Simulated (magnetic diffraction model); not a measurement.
## Magnetic neutron pattern of Zn₄CrP₃O₁₃

Space group R3m (no. 160), a = 6.9830 Å, c = 16.4530 Å.

| site | atom | x | y | z |
| --- | --- | --- | --- | --- |
| 9b | Zn | 0.1730 | 0.8270 | 0.8341 |
| 3a | Zn | 1/3 | 2/3 | 0.6677 |
| 3a | Cr | 1/3 | 2/3 | 0.1712 |
| 9b | P | 0.4997 | 0.5003 | 0.0003 |
| 3a | O | 1/3 | 2/3 | 0.7909 |
| 9b | O | 0.4719 | 0.5281 | 0.1026 |
| 9b | O | 0.1999 | 0.8001 | 0.9791 |
| 9b | O | 0.1908 | 0.8092 | 0.2271 |
| 9b | O | 0.4682 | 0.5318 | 0.3543 |

The compound is invented for this exercise: a known structure type with other elements, its cell scaled to their sizes and not relaxed.

Only Cr is taken to order (form factors of Cr3+); orders and moment sizes are assumed, and not adapted to the symmetry. Radiation: neutrons of λ = 2.52 Å, 5° to 70°; isotropic B of 0.26 Å² (Zn), 0.24 Å² (Cr), 0.36 Å² (P) and 0.39 Å² (O). The intensities are simulated: I ∝ L Σ (|F_N|² + |F_M⊥|²) for unpolarised neutrons, with F_M = 2.695 fm/μB × Σ f(s) S exp(2πi Q·r) exp(−B s²) at Q = H ± k (one set where k and −k are equivalent), only the part normal to Q counting and L = 1/(sin²θ cos θ). For collinear order S is the moment m, which repeats by lattice and centring translations R with the sign exp(−2πi k·R). Form factors are spin-only for 3d ions and dipole or tabulated for f ions, scattering lengths are Sears's of 1992, and absorption is left out. A label names one of the reflections at its angle. The strongest nuclear line in the range is 100, and lines under 0.2 are left out.

Assume the order k = (0 0 3/2), collinear moments along [101], 2.38 μB on Cr.

Predict the pattern, nuclear and magnetic parts apart.

```tsv
2θ (°)	index	nuclear	magnetic
13.19	(0 0 3/2)	0.0	1.6
24.46	(0 1 1/2)	0.0	7.3
25.65	(1 0 1)	18.1	0.0
26.56	(0 0 3)	16.0	0.0
29.97	(0 1 2)	8.1	0.0
32.87	(1 0 5/2)	0.0	2.4
39.69	(0 1 7/2)	0.0	1.2
42.31	(1 1 0)	11.5	0.0
43.49	(1 0 4)	2.1	0.0
44.51	(1 1 3/2)	0.0	3.3
49.48	(2 0 1/2)	0.0	1.4
50.13	(0 2 1)	7.7	0.0
50.66	(1 1 3)	5.0	0.0
51.69	(0 1 5)	1.8	0.0
52.71	(2 0 2)	100.0	0.0
54.59	(0 2 5/2)	0.0	0.9
54.71	(0 0 6)	30.9	0.0
56.06	(1 0 11/2)	0.0	0.3
59.40	(2 0 7/2)	0.0	0.6
59.87	(1 1 9/2)	0.0	1.0
62.29	(0 2 4)	12.6	0.0
67.09	(1 2 1/2)	0.0	1.1
67.63	(2 1 1)	49.4	0.0
68.93	(2 0 5)	36.8	0.0
69.80	(1 2 2)	2.0	0.0
```

The strongest magnetic line in the range is (0 1 1/2) at 24.46° (7.3). On top of the Lorentz factor, which all lines share, magnetic lines fade with angle because f falls: for Cr3+ it is 0.90, 0.67, 0.42 and 0.11 at sin θ/λ = 0.1, 0.2, 0.3 and 0.5 Å⁻¹, while nuclear lengths stay constant. The order has no net moment.

[Logs are printed without paths, hosts, clocks, repeated set-up lines and the standing remarks that a program may print on its own settings, such as how far it seeks lower states.]
